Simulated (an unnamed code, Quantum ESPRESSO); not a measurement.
```cif
data_kmgf3
_symmetry_space_group_name_H-M 'Pm-3m'
_symmetry_Int_Tables_number 221
_cell_length_a 3.9890
_cell_length_b 3.9890
_cell_length_c 3.9890
_cell_angle_alpha 90.000
_cell_angle_beta 90.000
_cell_angle_gamma 90.000
_cell_volume 63.47
loop_
_atom_site_label
_atom_site_type_symbol
_atom_site_symmetry_multiplicity
_atom_site_Wyckoff_symbol
_atom_site_fract_x
_atom_site_fract_y
_atom_site_fract_z
_atom_site_occupancy
K1 K 1 a 0.00000 0.00000 0.00000 1
F1 F 3 c 0.50000 0.50000 0.00000 1
Mg1 Mg 1 b 0.50000 0.50000 0.50000 1
_calc_subject 'Evanescent states of KMgF3, cubic perovskite type, lattice constant set to 3.989 Å'
_calc_method 'plane-wave DFT, LDA, GBRV ultrasoft pseudopotentials (and 2 further levels or steps)'
_calc_program 'Quantum ESPRESSO 7.5 and the unnamed code'
_calc_settings_of_one_run 'cutoff 40 Ry, fixed occupations, nbnd 24, SCF threshold 1.00e-9 Ry, gbrv-lda-1.5 potentials, 6×6×6 k-mesh, mpi ranks 2, pools 2, omp threads 1'
_calc_notes 'A semilocal gap is too small, often by a third to a half and by more in narrow-gap crystals, so real barriers decay faster.'
_calc_gap_on_the_scf_mesh '6.94 eV'
_calc_smallest_kappa_at_mid_gap_among_the_four_k_points_at_the_zone_centre '0.523 Å⁻¹'
_calc_peak_of_the_smallest_kappa_in_the_stop_band_at_the_zone_centre '0.531 Å⁻¹'
_calc_energy_of_the_peak_at_the_zone_centre_over_the_highest_filled_level '2.88 eV'
_calc_peak_at_the_zone_centre_by_dft '0.533 Å⁻¹'
```

Wall times in the study that this comes from, which may hold more runs than are used here (LDA, KMgF3, 5 atoms), on shared hosts:

| program | run | k-mesh | cutoff | hardware | wall time |
| --- | --- | --- | --- | --- | --- |
| unnamed code | SCF and transmission | 6×6×6 | 420 eV | 2 threads of Intel Xeon Platinum 8488C (Sapphire Rapids) | 26 s |

Each time is that of one step. Some steps read the files of earlier runs, which need not all be listed here.

[Logs are printed without paths, hosts, clocks, repeated set-up lines and the standing remarks that a program may print on its own settings, such as how far it seeks lower states.]

[Hosts, paths, dates, database ids (printed as entryN), source tags and the programs' standing remarks are cut or masked in the printed files.]

[Maps of the electrostatic potential energy from the unnamed code leave out the sawtooth potential of an applied field or a dipole correction, so their vacuum need not be flat; planar profiles and work functions include it.]
